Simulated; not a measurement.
# Simulated STM of Pt(311), part 3 of 4

Aim: Tersoff-Hamann images and vacuum spectra of Pt(311).

Plane-wave DFT, PBEsol, built-in PAW (the session's first sound run).

So far, work function, upper face (eV): step 2 (relaxation) 5.63; step 3 (images and spectra) 5.62.

## (4) Another functional: hamiltonian.xc = "r2scan"

This step: plane-wave DFT, r2SCAN, built-in PAW; Tersoff-Hamann images, but for the change named below.

The geometry is kept and the functional is r2SCAN; other changes against the main runs: but for the change named below files and cutoff 420 → 500.

File input.yaml:

```yaml
crystal:
  lattice:
    - [2.77185858, 0.0, 0.0]
    - [-1.38592929, 4.59660744, 0.0]
    - [0.0, 0.0, 25.2734712952]
  atoms:
    - { symbol: Pt, position: [0.81818182, 0.63636364, 0.336321034] }
    - { symbol: Pt, position: [0.09090909, 0.18181818, 0.3830864529] }
    - { symbol: Pt, position: [0.3668835083, 0.7347588382, 0.4283048761] }
    - { symbol: Pt, position: [0.6409515129, 0.2834184419, 0.4762483132] }
    - { symbol: Pt, position: [0.9137145289, 0.8297756505, 0.5226315715] }
    - { symbol: Pt, position: [0.1866543361, 0.3763765179, 0.5677770661] }
    - { symbol: Pt, position: [0.4719299222, 0.9472840173, 0.6204663218] }
    - { symbol: Pt, position: [0.7455001513, 0.4938738237, 0.6562455726] }
kpoints:
  mp_grid: { grid: [22, 14, 1] }
hamiltonian:
  xc: r2scan
scf:
  occupations: { method: fermi_dirac, width: 0.05 }
  convergence: { dr2_threshold: 1.0e-09 }
  n_extra_bands: 18
efield:
  axis: 3
  dipole_correction: true
  ramp_position: 0.97
  ramp_width: 0.06
output:
  band_densities: [{ e_range: [-0.7, 0] }, { e_range: [0, 0.7] }]
  write_potential: true
  write_density: true
  volumetric_format: npy
```

On the command line:

```
> dft run input.yaml --threads 4 --pin off --max-ram 12288MiB --backend cpu --events-out ev --progress --plain --runs-dir out
```

Numbers of over 12 decimals in the logs are rounded to 6 here.

The program printed:

```text
[...]
Crystal: 8 atoms, lattice volume = 322.013 Å³
Basis set: ecut = 500 eV, 8129 PW (Γ), exchange–correlation on 96×144×768 points (64 copies of the dense FFT grid, shifted against one another)
Bands: 90, of which v1, the nominal top of the filled ones, is band 72 counted from 1 (71 counted from 0)
Symmetry: 1 space group operations
[...]
k-points: 156 of 308 (time reversal used)
[...]
SCF iter   1: F=—  HF=-100291.029945 eV  |F-HF|=—  |Δ(HF+E_count)|=         —  Δρ=1.20e-2  dr2=1.59e0  dr2_τ=1.19e-1  ethr=1.77e-3  p=-0.010 e·Å  D=-5.84e-3 V/Å  ΔV_dip=0.15 eV  dr2_dipole=1.18e-1  V_vac-E_F(+/−)=5.54/5.39 eV  ⟨swp⟩=8.3  Hψ=62858  notcnv=0  defer=527
[...]
SCF iter  19: F=-100291.046123 eV  HF=-100291.046123 eV  |F-HF|=8.73e-11  |Δ(HF+E_count)|=  5.38e-10  Δρ=1.17e-7  dr2=2.68e-10  dr2_τ=5.51e-12  ethr=1.00e-12  p=-0.007 e·Å  D=-3.97e-3 V/Å  ΔV_dip=0.10 eV  dr2_dipole=3.23e-13  V_vac-E_F(+/−)=5.55/5.45 eV  ⟨swp⟩=5.2  Hψ=38622  notcnv=0
SCF 1 converged in 19 iterations: F = -100291.046123 eV  dr2 = 2.68e-10
[...]
SCF converged after 19 iterations
an eigenvalue changed by more than its tolerance at an iteration that met the thresholds in force, so the SCF went on 2 times, its first undamped step at iteration 15: the last check found none over its tolerance
Free energy (F): -100291.046123 eV
[...]
Internal energy: -100290.926915 eV  (E = F + TS)
E sigma→0 (E₀):  -100290.986519 eV
Entropy (-TS):   -0.119208 eV (-14.901 meV/atom)
Fermi energy:    5.186771 eV
Dipole field:    D = -0.003971 V/Å  (p = -0.007067 e·Å, saw-weighted, corrected)
Work function:   Φ+ = 5.5499 eV   Φ− = 5.4495 eV
[...]
--- Band table (eV; the first three rows and the last of 156) ---
  k-point 0: bands = [... 68 lower, 4.3516, 4.6755, 4.7167, 5.0927, 5.1207, 5.2171, 5.2911, 5.4214, ... 14 higher]
  k-point 1: bands = [... 68 lower, 4.3132, 4.5868, 4.7429, 5.0983, 5.1433, 5.1986, 5.3260, 5.4188, ... 14 higher]
  k-point 2: bands = [... 68 lower, 4.2338, 4.5026, 4.7132, 5.1092, 5.1144, 5.2497, 5.3872, 5.4141, ... 14 higher]
  k-point 155: bands = [... 68 lower, 5.2557, 5.3322, 5.5621, 5.6780, 6.3659, 7.2637, 7.4616, 7.8407, ... 14 higher]
--- Band densities, each state counted as filled ---
  window                                       electrons  max residual (eV)  cut levels
  e_range: [-0.7, 0]                            8.636364             2.5e-6           0
  e_range: [0, 0.7]                             5.759740             3.1e-4           0
```

Elapsed: 9.5 min, on 4 threads of Arm Neoverse V1, shared host; peak memory 5.7 GiB.

This step gave:

```yaml
energy_at_zero_smearing: -100290.9865 eV
work_function_upper_face: 5.550 eV
work_function_lower_face: 5.449 eV
dipole_along_the_normal: -0.007067 e·Å
decay_constant_at_minus_0p7_v: 1.337 Å⁻¹
decay_constant_at_plus_0p7_v: 1.243 Å⁻¹
step_between_the_vacuum_levels: 0.1004 eV
```

Tip height over the top atom over a1 and a2. Constant current at the density 1.310e-04 e/Å^3, sample bias -0.7 V.

Ten even steps from '_' (2.58 Å) to '@' (3.22 Å):
```
....________________________________________....
::::::::::........................::::::::::::::
======------------::::::------------============
++++++++++++================++++++++++**********
####****************************################
%%%%%%######################%%%%%%%%%%%%%%%%%%%%
@@%%%%%%%%%%%%%%%%%%%%%%%%%%%%@@@@@@@@@@@@@@@@@@
@@@@@@%%%%%%%%%%%%%%%%@@@@@@@@@@@@@@@@@@@@@@@@@@
@@@@@@@@%%%%%%%%%%@@@@@@@@@@@@@@@@@@@@@@@@@@@@@@
@@@@%%%%%%%%%%%%%%@@@@@@@@@@@@@@@@@@@@@@@@@@@@@@
%%%%%%%%%%%%%%%%%%%%%%%%@@@@@@@@@@@@@@@@@@@@%%%%
####################%%%%%%%%%%%%%%%%%%%%%%%%%%##
********************######################******
++++++++++++++++++++++++++++++++++++++++++++++++
--------------------==================----------
............::::::::::::::::::::::::::::::......
________________________________________________
________________________________________________
```
Columns: a1 from 0 to 0.958; rows upwards: a2 from 0 to 0.944.

Tip height over the top atom over a1 and a2. Constant current at the density 1.308e-04 e/Å^3, sample bias +0.7 V.

Ten even steps from '0' (2.66 Å) to '9' (3.21 Å):
```
111000000000000000000111
222222211111111222222222
444433333333333334444444
655555554444555555566666
777666666666666777777777
888777777777788888888888
998888888888889999999999
999888888889999999999999
999888888899999999999999
888888888889999999999999
887777778888888888888888
766666667777777777777777
555555555566666666666655
433334444444444444444444
222222222223333333222222
000001111111111111111110
000000000000000000000000
000000000000000000000000
```
Columns: a1 from 0 to 0.958; rows upwards: a2 from 0 to 0.944.

The work function comes to 5.55 eV, -0.07 eV from the first level.

## (5) Another functional: hamiltonian.xc = "rpbe"

This step: plane-wave DFT, RPBE, built-in PAW; Tersoff-Hamann images, but for the change named below.

The geometry is kept and the functional is RPBE; other changes against the main runs: but for the change named below files.

Edit input.yaml of step 4 so:

```diff
@@ -17,3 +17,3 @@
 hamiltonian:
-  xc: r2scan
+  xc: rpbe
 scf:
```

The program printed:

```text
[...]
Crystal: 8 atoms, lattice volume = 322.013 Å³
Basis set: ecut = 420 eV, 6275 PW (Γ)
Bands: 90, of which v1, the nominal top of the filled ones, is band 72 counted from 1 (71 counted from 0)
Symmetry: 1 space group operations
[...]
k-points: 156 of 308 (time reversal used)
[...]
SCF iter   1: F=—  HF=-100291.669266 eV  |F-HF|=—  |Δ(HF+E_count)|=         —  Δρ=9.14e-3  dr2=1.96e0  ethr=1.77e-3  p=-0.010 e·Å  D=-5.85e-3 V/Å  ΔV_dip=0.15 eV  dr2_dipole=1.14e-1  V_vac-E_F(+/−)=5.07/4.92 eV  ⟨swp⟩=8.1  Hψ=61765  notcnv=0  defer=682
[...]
SCF iter  15: F=-100291.624907 eV  HF=-100291.624907 eV  |F-HF|=2.91e-11  |Δ(HF+E_count)|=  7.28e-11  Δρ=1.51e-7  dr2=1.64e-10  ethr=1.00e-12  p=-0.006 e·Å  D=-3.42e-3 V/Å  ΔV_dip=0.09 eV  dr2_dipole=8.06e-12  V_vac-E_F(+/−)=5.34/5.25 eV  ⟨swp⟩=14.3  Hψ=48783  notcnv=0
SCF 1 converged in 15 iterations: F = -100291.624907 eV  dr2 = 1.64e-10
[...]
SCF converged after 15 iterations
Free energy (F): -100291.624907 eV
[...]
Internal energy: -100291.497236 eV  (E = F + TS)
E sigma→0 (E₀):  -100291.561072 eV
Entropy (-TS):   -0.127671 eV (-15.959 meV/atom)
Fermi energy:    5.453386 eV
Dipole field:    D = -0.003428 V/Å  (p = -0.006100 e·Å, saw-weighted, corrected)
Work function:   Φ+ = 5.3386 eV   Φ− = 5.2520 eV
[...]
--- Band table (eV; the first three rows and the last of 156) ---
  k-point 0: bands = [... 68 lower, 4.6576, 4.9722, 5.0255, 5.3202, 5.3912, 5.4936, 5.5647, 5.6896, ... 14 higher]
  k-point 1: bands = [... 68 lower, 4.6226, 4.8848, 5.0550, 5.3256, 5.4150, 5.4735, 5.5981, 5.6863, ... 14 higher]
  k-point 2: bands = [... 68 lower, 4.5531, 4.8043, 5.0320, 5.3416, 5.3883, 5.5229, 5.6533, 5.6792, ... 14 higher]
  k-point 155: bands = [... 68 lower, 5.5283, 5.5857, 5.7994, 5.9112, 6.4953, 7.3985, 7.5988, 7.9577, ... 14 higher]
--- Band densities, each state counted as filled ---
  window                                       electrons  max residual (eV)  cut levels
  e_range: [-0.7, 0]                            9.272727             3.3e-6           0
  e_range: [0, 0.7]                             5.850649             4.4e-4           0
```

Wall time 3.8 min (4 threads); peak memory 4.2 GiB; 15 min of CPU time.

This step gave:

```
energy at zero smearing        : -100291.5611 eV
work function, upper face      : 5.339 eV
work function, lower face      : 5.252 eV
dipole along the normal        : -0.006100 e·Å
decay constant at -0.7 V       : 1.286 Å⁻¹
decay constant at +0.7 V       : 1.194 Å⁻¹
step between the vacuum levels : 0.08664 eV
```

Tip height over the top atom over a1 and a2. Constant current at the density 1.676e-04 e/Å^3, sample bias -0.7 V.

Values in Å, 12 rows by 16 columns, each cell a mean:
```
2.64 2.64 2.63 2.62 2.60 2.59 2.58 2.58 2.58 2.59 2.60 2.61 2.62 2.63 2.64 2.64
2.80 2.79 2.77 2.75 2.73 2.72 2.71 2.71 2.71 2.73 2.75 2.77 2.78 2.80 2.80 2.81
2.98 2.97 2.95 2.93 2.91 2.90 2.89 2.90 2.91 2.93 2.95 2.97 2.98 2.99 3.00 2.99
3.09 3.07 3.06 3.04 3.02 3.02 3.02 3.03 3.04 3.06 3.08 3.09 3.11 3.11 3.11 3.10
3.17 3.15 3.14 3.12 3.12 3.11 3.12 3.13 3.15 3.17 3.18 3.19 3.20 3.20 3.19 3.19
3.19 3.18 3.16 3.15 3.15 3.15 3.16 3.18 3.19 3.21 3.22 3.23 3.23 3.23 3.22 3.21
3.17 3.15 3.14 3.14 3.14 3.15 3.16 3.17 3.19 3.20 3.21 3.21 3.21 3.21 3.20 3.18
3.11 3.09 3.09 3.09 3.09 3.10 3.12 3.13 3.14 3.15 3.16 3.16 3.15 3.15 3.13 3.12
2.98 2.97 2.96 2.97 2.98 2.99 3.00 3.02 3.03 3.04 3.04 3.04 3.03 3.02 3.00 2.99
2.83 2.83 2.83 2.83 2.85 2.86 2.87 2.89 2.90 2.90 2.90 2.89 2.88 2.87 2.86 2.84
2.64 2.64 2.64 2.65 2.66 2.67 2.68 2.69 2.70 2.70 2.70 2.69 2.68 2.67 2.65 2.64
2.55 2.56 2.56 2.56 2.56 2.57 2.57 2.57 2.57 2.57 2.57 2.57 2.57 2.56 2.56 2.56
```
Columns: a1 from 0 to 0.95; rows upwards: a2 from 0 to 0.944.

Tip height over the top atom over a1 and a2. Constant current at the density 1.560e-04 e/Å^3, sample bias +0.7 V.

Values in Å, 12 rows by 16 columns, each cell a mean:
```
2.72 2.72 2.71 2.70 2.69 2.69 2.68 2.68 2.68 2.68 2.69 2.70 2.71 2.71 2.72 2.72
2.86 2.85 2.84 2.82 2.81 2.80 2.79 2.79 2.80 2.81 2.82 2.83 2.85 2.85 2.86 2.86
3.02 3.01 2.99 2.97 2.96 2.95 2.95 2.95 2.96 2.98 2.99 3.01 3.02 3.03 3.03 3.03
3.11 3.10 3.08 3.07 3.05 3.05 3.05 3.06 3.07 3.09 3.10 3.12 3.13 3.13 3.13 3.12
3.18 3.16 3.15 3.13 3.13 3.13 3.13 3.14 3.16 3.17 3.19 3.20 3.20 3.20 3.20 3.19
3.19 3.17 3.16 3.15 3.14 3.15 3.16 3.17 3.19 3.20 3.21 3.22 3.22 3.22 3.21 3.20
3.15 3.13 3.12 3.12 3.12 3.13 3.14 3.15 3.17 3.18 3.19 3.19 3.19 3.19 3.18 3.16
3.07 3.06 3.06 3.05 3.06 3.07 3.08 3.10 3.11 3.12 3.13 3.13 3.12 3.11 3.10 3.09
2.94 2.93 2.93 2.93 2.94 2.95 2.97 2.98 2.99 3.00 3.00 3.00 2.99 2.98 2.97 2.95
2.81 2.80 2.80 2.81 2.82 2.83 2.84 2.85 2.86 2.87 2.87 2.86 2.85 2.84 2.83 2.82
2.66 2.66 2.66 2.67 2.68 2.69 2.70 2.70 2.71 2.71 2.70 2.70 2.69 2.68 2.67 2.66
2.62 2.62 2.62 2.63 2.63 2.63 2.63 2.64 2.64 2.64 2.63 2.63 2.63 2.63 2.62 2.62
```
Columns: a1 from 0 to 0.95; rows upwards: a2 from 0 to 0.944.

The work function comes to 5.34 eV, -0.28 eV from the first level.

## (6) Another functional: hamiltonian.xc = "hse06"

This step: plane-wave DFT, HSE06, built-in PAW; Tersoff-Hamann images, but for the change named below.

The geometry is kept and the functional is HSE06; other changes against the main runs: but for the change named below files and k-mesh 22×14×1 → 10×6×1.

Edit input.yaml of step 5 so:

```diff
@@ -15,5 +15,5 @@
 kpoints:
-  mp_grid: { grid: [22, 14, 1] }
+  mp_grid: { grid: [10, 6, 1] }
 hamiltonian:
-  xc: rpbe
+  xc: hse06
 scf:
```

The program printed:

```text
[...]
Crystal: 8 atoms, lattice volume = 322.013 Å³
Basis set: ecut = 420 eV, 6275 PW (Γ)
Bands: 90, of which v1, the nominal top of the filled ones, is band 72 counted from 1 (71 counted from 0)
Symmetry: 1 space group operations
[...]
k-points: 32 of 60 (time reversal used)
[...]
k-point 31: bands = [... 68 lower, 5.1028, 5.2956, 5.5980, 5.7227, 6.4121, 7.4940, 7.7509, 8.1355, ... 14 higher]
--- Band densities, each state counted as filled ---
  window                                       electrons  max residual (eV)  cut levels
  e_range: [-0.7, 0]                            6.533333             3.7e-4           0
  e_range: [0, 0.7]                             5.066667             3.0e-4           0
[key lines of the parts left out:]
Free energy (F): -100197.815709 eV
Fermi energy:    5.057649 eV
Dipole field:    D = -0.005315 V/Å  (p = -0.009459 e·Å, saw-weighted, corrected)
Work function:   Φ+ = 5.5888 eV   Φ− = 5.4544 eV
```

It took 18 min on 4 threads; peak memory 9 GiB.

Tip height over the top atom over a1 and a2. Constant current at the density 1.032e-04 e/Å^3, sample bias -0.7 V.

Ten even steps from '0' (2.54 Å) to '9' (3.24 Å):
```
11111000000000011111
33222221111122222333
44444333333334444444
66655555555555666666
77776666666777777777
88887777777888888888
99888888888999999999
99988888899999999999
99988889999999999999
98888888899999999999
88888888888899998888
77777777777888887777
66555666666666666666
44444444455555555444
22222233333333333332
11111111111111111111
00000000000000000000
00000000000000000000
```
Columns: a1 from 0 to 0.95; rows upwards: a2 from 0 to 0.944.

The work function comes to 5.59 eV, -0.03 eV from the first level.

## (7) Varying the input

This step: plane-wave DFT, PBEsol, built-in PAW; Tersoff-Hamann images.

A run with a changed input: it repeats the earlier run that gave the images with kpoints.mp_grid.grid from [22, 14, 1] to [6, 4, 1]; its output block differs too.

Edit input.yaml of step 6 so:

```diff
@@ -15,5 +15,5 @@
 kpoints:
-  mp_grid: { grid: [10, 6, 1] }
+  mp_grid: { grid: [6, 4, 1] }
 hamiltonian:
-  xc: hse06
+  xc: pbesol
 scf:
```

The program printed:

```text
[...]
Crystal: 8 atoms, lattice volume = 322.013 Å³
Basis set: ecut = 420 eV, 6275 PW (Γ)
Bands: 90, of which v1, the nominal top of the filled ones, is band 72 counted from 1 (71 counted from 0)
Symmetry: 1 space group operations
[...]
k-points: 14 of 24 (time reversal used)
[...]
SCF iter   1: F=—  HF=-99067.199275 eV  |F-HF|=—  |Δ(HF+E_count)|=         —  Δρ=1.06e-2  dr2=2.45e0  ethr=1.77e-3  p=-0.010 e·Å  D=-5.85e-3 V/Å  ΔV_dip=0.15 eV  dr2_dipole=9.07e-2  V_vac-E_F(+/−)=5.23/5.08 eV  ⟨swp⟩=7.9  Hψ=5558  notcnv=0  defer=48
[...]
SCF iter  15: F=-99067.111810 eV  HF=-99067.111810 eV  |F-HF|=2.91e-10  |Δ(HF+E_count)|=  2.33e-10  Δρ=2.04e-7  dr2=5.42e-10  ethr=1.00e-12  p=-0.007 e·Å  D=-4.13e-3 V/Å  ΔV_dip=0.10 eV  dr2_dipole=4.06e-11  V_vac-E_F(+/−)=5.71/5.60 eV  ⟨swp⟩=14.8  Hψ=4438  notcnv=0
SCF 1 converged in 15 iterations: F = -99067.111810 eV  dr2 = 5.42e-10
[...]
SCF converged after 15 iterations
Free energy (F): -99067.111810 eV
[...]
Internal energy: -99066.995940 eV  (E = F + TS)
E sigma→0 (E₀):  -99067.053875 eV
Entropy (-TS):   -0.115870 eV (-14.484 meV/atom)
Fermi energy:    5.130013 eV
Dipole field:    D = -0.004138 V/Å  (p = -0.007365 e·Å, saw-weighted, corrected)
Work function:   Φ+ = 5.7060 eV   Φ− = 5.6014 eV
[...]
--- Band table (eV; the first three rows and the last of 14) ---
  k-point 0: bands = [... 68 lower, 4.3367, 4.6513, 4.7225, 4.9923, 5.0689, 5.1843, 5.2461, 5.3735, ... 14 higher]
  k-point 1: bands = [... 68 lower, 4.2986, 4.5195, 4.6859, 4.7039, 5.0216, 5.0935, 5.2492, 5.3578, ... 14 higher]
  k-point 2: bands = [... 68 lower, 4.5844, 4.8117, 4.9348, 5.1241, 5.1780, 5.1792, 5.1830, 5.3265, ... 14 higher]
  k-point 13: bands = [... 68 lower, 5.2067, 5.2584, 5.4824, 5.5897, 6.1451, 7.0464, 7.2507, 7.6146, ... 14 higher]
--- Band densities, each state counted as filled ---
  window                                       electrons  max residual (eV)  cut levels
  e_range: [-0.7, 0]                            8.666667             5.5e-6           0
  e_range: [0, 0.7]                             6.083333             2.7e-4           0
```

Elapsed: 18 s, on 4 threads; peak memory 1 GiB.

| quantity | this run | earlier run | difference |
| --- | --- | --- | --- |
| work function, upper face (eV) | 5.706 | 5.623 | 0.083 |
| work function, lower face (eV) | 5.601 | 5.530 | 0.071 |
| dipole along the normal (e·Å) | -0.007365 | -0.006544 | -8.2e-4 |
| decay constant at -0.7 V (Å⁻¹) | 1.295 | 1.325 | -0.030 |
| corrugation at -0.7 V, setpoint from 3 Å (Å) | 0.6198 | 0.6764 | -0.057 |
| decay constant at +0.7 V (Å⁻¹) | 1.353 | 1.240 | 0.11 |
| corrugation at +0.7 V, setpoint from 3 Å (Å) | 0.6355 | 0.6017 | 0.034 |

What moves beyond 0.01 in its unit (for the dipole 0.5 % and 5e-5 e·Å, for corrugations under 0.1 Å a tenth of their size): dipole along the normal (-0.00082 e·Å), decay constant at +0.7 V (+0.112 Å⁻¹), work function, upper face (+0.0828 eV), work function, lower face (+0.0711 eV) and corrugation at -0.7 V, setpoint from 3 Å (-0.0566 Å), among others.

The change shows in the results, which are not taken further.

(Part 3 of 4 ends here.)

[Logs are printed without paths, hosts, clocks, repeated set-up lines and the standing remarks that a program may print on its own settings, such as how far it seeks lower states.]

[Hosts, paths, dates, database ids (printed as entryN), source tags and the programs' standing remarks are cut or masked in the printed files.]
